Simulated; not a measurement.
**liquid MgCl2 from DFT dynamics (102 atoms): close-ups with forces and charges**

Density of this cell: 1.64 g/cm³. The cell holds 102 atoms: 34 Mg and 68 Cl. Its edges and angles: a = 14.843 Å, b = 14.843 Å, c = 14.843 Å, α = 90.0°, β = 90.0°, γ = 90.0°. The starting structure: 102 atoms (34 Mg, 68 Cl) packed at random in a cube at 1.64 g/cm³ and pushed apart as soft spheres, cations and anions kept from their own kind; a start for melting by ab initio MD, not an equilibrated structure. The density is the measured one of the melt at 1100 K (1.6438 g/cm³).

Method: Kohn-Sham DFT, PBE+D3(BJ), PAW (set soft_2), plane waves (cutoff 420 eV, Γ point, fermi-dirac smearing of 0.095 eV), at the last frame of 4480 fs of DFT dynamics near 1080 K.

The whole cell was solved; only parts of it are printed.

The surroundings of Mg31, which has 6 bonded neighbours where the commonest count for Mg is 4, nearest first, numbered as they follow in the input and with coordinates relative to it.

```tsv
atom	x	y	z	distance (Å)	bonds	intrinsic-atomic-orbital charge (e)	Fx	Fy	Fz (eV/Å)
Mg31	0.00	0.00	0.00	0.00	6	1.51	-0.60	-0.69	0.12
Cl93	-0.44	2.18	0.58	2.30	2	-0.75	-0.13	0.19	-0.14
Cl46	2.37	0.41	-0.53	2.46	2	-0.77	-0.25	0.83	-0.24
Cl71	-1.74	0.00	-1.83	2.52	2	-0.76	0.03	-0.66	0.02
Cl86	-2.07	-1.28	1.33	2.77	3	-0.75	0.18	-0.34	-0.71
Cl68	0.79	-0.33	2.79	2.92	4	-0.77	0.53	0.62	-0.39
Cl81	0.76	-2.03	-2.07	3.00	3	-0.77	0.98	-0.78	1.77
Mg32	1.11	2.51	2.27	3.56	4	1.54	-0.53	-1.40	-0.21
Mg33	-2.94	-1.91	-0.79	3.59	4	1.52	-0.15	0.53	-0.04
Cl82	0.55	-3.69	1.20	3.92	2	-0.78	0.75	-0.07	-0.55
Mg34	2.39	-3.38	-0.53	4.17	5	1.50	-0.54	-0.02	0.27
Cl36	3.60	-2.05	1.17	4.30	3	-0.74	-0.06	-0.29	-0.36
Cl98	0.82	0.23	-4.26	4.34	2	-0.75	0.50	0.34	-0.40
Cl41	-4.12	1.67	-0.40	4.46	2	-0.75	-0.50	0.36	-0.61
Mg22	-0.31	-1.84	-4.07	4.48	4	1.55	-0.51	0.42	-0.38
Mg13	1.85	-2.81	3.03	4.53	5	1.53	-1.39	0.90	-0.42
Mg9	4.42	-0.60	-0.77	4.53	5	1.51	0.88	-0.44	1.29
Cl92	-2.32	0.84	3.88	4.60	2	-0.76	0.05	0.03	0.18
Mg21	-1.64	-1.35	4.26	4.76	6	1.51	1.35	0.37	0.04
Cl100	3.29	2.98	2.11	4.92	2	-0.76	0.24	-0.15	-0.13
Mg2	3.14	0.97	-3.68	4.93	4	1.52	-0.49	-0.18	-0.35
Cl70	0.26	4.54	2.66	5.27	2	-0.76	0.44	0.97	0.40
Cl94	-0.10	-3.05	4.43	5.38	2	-0.77	0.54	-0.60	0.00
Cl74	-3.08	-3.53	-2.68	5.39	2	-0.74	0.25	0.03	1.03
Cl79	0.22	3.68	-3.94	5.40	1	-0.80	0.69	0.69	-0.44
Cl49	2.11	5.01	-1.15	5.56	2	-0.77	0.09	0.83	1.32
Cl72	4.67	-0.69	-2.96	5.57	2	-0.75	0.08	0.00	-0.10
Cl51	-5.40	-1.65	-1.10	5.75	3	-0.76	0.80	-0.97	-0.26
Cl102	-2.81	-0.78	-5.05	5.83	3	-0.74	-0.02	-0.21	0.74
Cl58	-0.52	-4.15	-4.29	5.99	2	-0.78	0.34	-0.31	-0.66
Cl85	-5.09	1.84	2.80	6.10	2	-0.77	-0.26	-0.09	-0.03
Mg8	-4.61	3.00	-2.65	6.10	4	1.54	-0.66	-1.10	0.72
Cl64	-5.40	-1.49	2.52	6.14	2	-0.78	0.33	-0.01	0.47
Mg16	5.03	1.68	3.11	6.15	4	1.54	0.28	-0.39	-1.25
```

The column of bonds counts only the pairs Cl-Mg within 3.23 Å; other neighbours, such as metal atoms beside each other in a compound, aren't counted, and periodic images can show an atom twice.

The surroundings of Cl37, which bears the longest force, nearest first, numbered as they follow in the input and with coordinates relative to it.

```tsv
atom	x	y	z	distance (Å)	bonds	intrinsic-atomic-orbital charge (e)	Fx	Fy	Fz (eV/Å)
Cl37	0.00	0.00	0.00	0.00	2	-0.77	-2.19	0.85	-3.18
Mg25	1.03	-0.31	1.73	2.04	4	1.57	2.10	-0.45	3.04
Mg15	1.00	2.06	-1.05	2.52	4	1.54	-1.95	0.38	-0.71
Cl70	2.90	-0.95	-0.87	3.17	2	-0.76	0.44	0.97	0.40
Cl87	2.50	2.19	0.51	3.36	3	-0.76	1.42	0.36	1.20
Cl80	-0.55	-1.35	3.10	3.42	2	-0.78	-0.27	-0.34	0.54
Cl91	-3.20	0.44	-2.00	3.79	2	-0.76	-0.62	0.16	0.27
Cl54	-0.89	3.77	-1.09	4.02	2	-0.80	0.47	-0.32	0.09
Mg10	-3.52	-1.71	-0.98	4.03	4	1.53	-0.57	1.06	0.85
Cl48	1.83	1.76	-3.19	4.08	2	-0.75	-1.39	-0.09	0.46
Cl47	-3.70	-0.79	1.55	4.09	2	-0.77	-1.03	-0.48	-0.23
Cl66	3.37	-0.48	2.39	4.16	3	-0.74	0.07	-0.16	-0.06
Cl85	-2.46	-3.65	-0.73	4.46	2	-0.77	-0.26	-0.09	-0.03
Mg1	4.51	0.73	0.14	4.57	5	1.53	-0.32	-0.13	0.60
Cl92	0.32	-4.65	0.35	4.68	2	-0.76	0.05	0.03	0.18
Cl93	2.19	-3.32	-2.95	4.95	2	-0.75	-0.13	0.19	-0.14
Mg32	3.75	-2.99	-1.26	4.96	4	1.54	-0.53	-1.40	-0.21
Cl35	-2.53	-0.74	-4.71	5.40	2	-0.77	0.67	-0.85	-0.71
Mg28	-2.26	-2.42	4.60	5.67	4	1.57	-0.72	-0.57	-1.52
Cl41	-1.48	-3.82	-3.93	5.68	2	-0.75	-0.50	0.36	-0.61
Cl96	2.79	2.06	4.51	5.69	2	-0.76	0.03	-0.38	0.87
Mg3	3.92	1.95	-3.78	5.79	5	1.52	1.33	-0.26	-0.77
Mg17	-1.88	-5.50	0.73	5.86	5	1.52	-0.01	-0.40	-0.52
Cl63	5.28	1.93	-1.78	5.90	3	-0.74	-0.49	-0.08	-0.42
```

The column of bonds counts only the pairs Cl-Mg within 3.23 Å; other neighbours, such as metal atoms beside each other in a compound, aren't counted, and periodic images can show an atom twice.

Local excerpt of 35 atoms (numbers count through the whole input) about Cl101, whose charge lies farthest from its element's mean; x, y, z are measured from there.

```tsv
atom	x	y	z	distance (Å)	bonds	intrinsic-atomic-orbital charge (e)	Fx	Fy	Fz (eV/Å)
Cl101	0.00	0.00	0.00	0.00	1	-0.81	-0.33	-0.01	0.05
Mg27	2.04	0.25	0.73	2.18	4	1.53	1.15	-0.11	-0.12
Cl69	-3.05	0.57	-1.03	3.27	2	-0.74	-0.69	0.83	1.13
Cl96	3.54	-0.58	-1.28	3.81	2	-0.76	0.03	-0.38	0.87
Cl58	2.87	2.56	1.23	4.04	2	-0.78	0.34	-0.31	-0.66
Cl62	2.90	-1.02	2.69	4.08	3	-0.77	0.46	0.10	-0.45
Cl39	-1.34	3.71	-1.06	4.08	3	-0.74	-0.20	0.26	0.34
Cl74	0.31	3.18	2.84	4.28	2	-0.74	0.25	0.03	1.03
Cl60	-3.20	-0.95	2.73	4.31	2	-0.77	-0.73	0.80	0.05
Mg24	-4.06	1.10	1.26	4.39	4	1.50	0.33	-0.78	-0.50
Cl84	-0.87	-4.28	0.75	4.43	2	-0.75	0.78	0.60	0.96
Mg23	-1.16	4.28	1.54	4.70	5	1.53	-0.22	0.31	-0.88
Cl80	0.19	-3.99	-2.69	4.82	2	-0.78	-0.27	-0.34	0.54
Mg6	-3.57	2.92	-1.91	4.99	5	1.51	0.37	-0.72	-1.06
Cl38	-3.32	3.40	1.80	5.09	2	-0.76	-0.51	-0.50	-0.20
Mg25	1.78	-2.95	-4.06	5.33	4	1.57	2.10	-0.45	3.04
Mg28	-1.51	-5.06	-1.19	5.41	4	1.57	-0.72	-0.57	-1.52
Cl43	-2.76	2.06	-4.19	5.43	2	-0.80	0.81	0.06	-0.19
Cl35	-1.78	-3.38	4.34	5.79	2	-0.77	0.67	-0.85	-0.71
Mg4	5.19	-2.42	-0.97	5.81	5	1.49	0.34	0.72	-0.53
Mg14	0.19	5.56	-1.84	5.86	5	1.51	0.71	-0.41	-0.79
Cl95	0.01	4.21	-4.17	5.92	3	-0.75	-0.96	0.45	0.40
Mg22	3.07	4.87	1.45	5.93	4	1.55	-0.51	0.42	-0.38
Cl57	-5.25	-2.35	-1.50	5.94	2	-0.75	0.37	0.01	-0.38
Cl79	3.61	-4.45	1.58	5.94	1	-0.80	0.69	0.69	-0.44
Mg19	4.85	-2.58	2.33	5.96	4	1.49	-0.64	-0.04	-1.02
Cl102	0.57	5.93	0.47	5.98	3	-0.74	-0.02	-0.21	0.74
Mg8	-1.22	-5.13	2.87	6.01	4	1.54	-0.66	-1.10	0.72
Cl66	4.12	-3.12	-3.40	6.19	3	-0.74	0.07	-0.16	-0.06
Cl47	-2.95	-3.43	-4.24	6.20	2	-0.77	-1.03	-0.48	-0.23
Cl87	3.25	-0.45	-5.28	6.22	3	-0.76	1.42	0.36	1.20
Cl88	-5.47	1.65	-2.87	6.39	3	-0.76	-0.70	0.61	-0.05
Cl37	0.75	-2.64	-5.79	6.41	2	-0.77	-2.19	0.85	-3.18
Cl48	2.58	-0.88	5.86	6.46	2	-0.75	-1.39	-0.09	0.46
Mg11	-3.64	-2.20	4.88	6.47	4	1.53	0.20	0.66	-0.40
```

The column of bonds counts only the pairs Cl-Mg within 3.23 Å; other neighbours, such as metal atoms beside each other in a compound, aren't counted, and periodic images can show an atom twice.

A closer look about Cl70, picked at random: 24 atoms, nearest first, numbered in the order of the input, with positions taken from that point.

```tsv
atom	x	y	z	distance (Å)	bonds	intrinsic-atomic-orbital charge (e)	Fx	Fy	Fz (eV/Å)
Cl70	0.00	0.00	0.00	0.00	2	-0.76	0.44	0.97	0.40
Mg32	0.85	-2.03	-0.39	2.24	4	1.54	-0.53	-1.40	-0.21
Mg1	1.61	1.68	1.00	2.53	5	1.53	-0.32	-0.13	0.60
Cl37	-2.90	0.95	0.87	3.17	2	-0.77	-2.19	0.85	-3.18
Cl93	-0.71	-2.37	-2.08	3.23	2	-0.75	-0.13	0.19	-0.14
Mg25	-1.87	0.64	2.60	3.27	4	1.57	2.10	-0.45	3.04
Cl66	0.47	0.47	3.26	3.32	3	-0.74	0.07	-0.16	-0.06
Cl100	3.03	-1.56	-0.55	3.45	2	-0.76	0.24	-0.15	-0.13
Cl87	-0.40	3.14	1.38	3.45	3	-0.76	1.42	0.36	1.20
Mg15	-1.90	3.01	-0.18	3.56	4	1.54	-1.95	0.38	-0.71
Cl48	-1.06	2.71	-2.33	3.73	2	-0.75	-1.39	-0.09	0.46
Cl63	2.38	2.88	-0.91	3.85	3	-0.74	-0.49	-0.08	-0.42
Mg3	1.02	2.91	-2.91	4.24	5	1.52	1.33	-0.26	-0.77
Cl49	1.85	0.47	-3.81	4.26	2	-0.77	0.09	0.83	1.32
Cl92	-2.58	-3.70	1.22	4.67	2	-0.76	0.05	0.03	0.18
Cl40	4.39	1.79	1.12	4.87	3	-0.75	0.01	-1.01	1.19
Cl68	0.53	-4.87	0.12	4.90	4	-0.77	0.53	0.62	-0.39
Mg31	-0.26	-4.54	-2.66	5.27	6	1.51	-0.60	-0.69	0.12
Cl80	-3.45	-0.39	3.97	5.28	2	-0.78	-0.27	-0.34	0.54
Mg12	4.86	2.16	-1.04	5.42	4	1.53	-0.15	0.47	-0.43
Mg16	4.77	-2.86	0.44	5.58	4	1.54	0.28	-0.39	-1.25
Cl46	2.11	-4.13	-3.19	5.63	2	-0.77	-0.25	0.83	-0.24
Cl78	3.13	2.99	3.70	5.69	2	-0.80	-0.77	-0.32	0.37
Cl56	4.78	-2.15	2.50	5.81	2	-0.76	0.13	0.76	2.04
```

The column of bonds counts only the pairs Cl-Mg within 3.23 Å; other neighbours, such as metal atoms beside each other in a compound, aren't counted, and periodic images can show an atom twice.

Neighbours are counted within 3.23 Å (Cl-Mg), the cutoffs taken from the dynamics.

Length of the force by element and coordination:

```tsv
element	coordination	atoms	mean length of the force (eV/Å)	spread	least	most
Cl	all	68	0.952	0.586	0.124	3.95
Cl	1	2	0.701	0.367	0.334	1.07
Cl	2	48	0.986	0.612	0.124	3.95
Cl	3	17	0.886	0.536	0.187	2.17
Cl	4	1	0.902	0	0.902	0.902
Mg	all	34	1.20	0.605	0.341	3.72
Mg	4	19	1.23	0.741	0.341	3.72
Mg	5	13	1.15	0.379	0.609	1.71
Mg	6	2	1.16	0.241	0.923	1.40
```

Intrinsic-atomic-orbital charges by element and coordination:

```tsv
element	coordination	atoms	mean charge (e)	spread	least	most
Cl	all	68	-0.762	0.0174	-0.813	-0.723
Cl	1	2	-0.806	0.0068	-0.813	-0.800
Cl	2	48	-0.764	0.0161	-0.802	-0.723
Cl	3	17	-0.751	0.0095	-0.768	-0.737
Cl	4	1	-0.772	0	-0.772	-0.772
Mg	all	34	1.52	0.0185	1.49	1.57
Mg	4	19	1.53	0.0198	1.49	1.57
Mg	5	13	1.52	0.0136	1.49	1.54
Mg	6	2	1.51	0.0012	1.51	1.51
```

Only the Γ point is sampled, in a cell whose shortest periodic width is 15 Å.

Run time: 2.7 s on 1 × NVIDIA GB200 with 32 threads of Arm Neoverse V2, shared host (SCF and DOS, PBE+D3(BJ), MgCl2, 102 atoms, k-mesh 1×1×1, cutoff 420 eV).

[Logs are printed without paths, hosts, clocks, repeated set-up lines and the standing remarks that a program may print on its own settings, such as how far it seeks lower states.]

[Hosts, paths, dates, database ids (printed as entryN), source tags and the programs' standing remarks are cut or masked in the printed files.]
